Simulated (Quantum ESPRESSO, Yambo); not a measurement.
An input for Yambo 5.3.0 (LiBr (honeycomb monolayer)):

```
optics
bss
bse
em1s
dipoles
rim_cut
rim_w
RandQpts= 3000000
RandGvec= 100 RL
CUTGeo= "slab z"
RandGvecW= 9 RL
Chimod= "HARTREE"
BSKmod= "SEX"
BSEmod= "resonant"
BSSmod= "d"
BSENGexx= 30 Ry
BSENGBlk= 6 Ry
% BSEQptR
 1 | 1 |
%
% BSEBands
 15 | 26 |
%
% BEnRange
 0 | 13 | eV
%
% BDmRange
 0.1 | 0.1 | eV
%
BEnSteps= 131
% BLongDir
 1 | 0 | 0 |
%
% BndsRnXs
 1 | 140 |
%
NGsBlkXs= 6 Ry
% LongDrXs
 1 | 1 | 0 |
%
% KfnQP_E
 4.369 | 1.0 | 1.0 |
%
WRbsWF
```

```sh
OMP_NUM_THREADS=1 mpirun -n 4 yambo -F bse4.in -J bse4 -C bse4 > bse4.log
```

The stored states that it reads are on a 6×6×1 mesh. The cell holds 2 atoms: 1 Li and 1 Br. Cell: a = 4.238 Å, b = 4.238 Å, c = 14.000 Å, α = 90.0°, β = 90.0°, γ = 120.0°. Vacuum lies along c.

Q: How long will it take on 4 MPI ranks of Arm Neoverse V1, shared host, and how much memory?

It took 4.6 min; on shared hardware allow 2.3 min to 9.2 min. Peak host memory was 3.7 GiB.

The kernel grows as the square of the matrix size, and full diagonalisation as its cube.

[Paths, hosts, dates, memory and timing lines, banners, echoed tables and standing remarks are left out of the program output.]

[Logs are printed without paths, hosts, clocks, repeated set-up lines and the standing remarks that a program may print on its own settings, such as how far it seeks lower states.]

[Runs of the session that timed out or met a known fault of the program may be left out.]

[Hosts, paths, dates, database ids (printed as entryN), source tags and the programs' standing remarks are cut or masked in the printed files.]

[This study's Quantum ESPRESSO runs used version 7.5.]
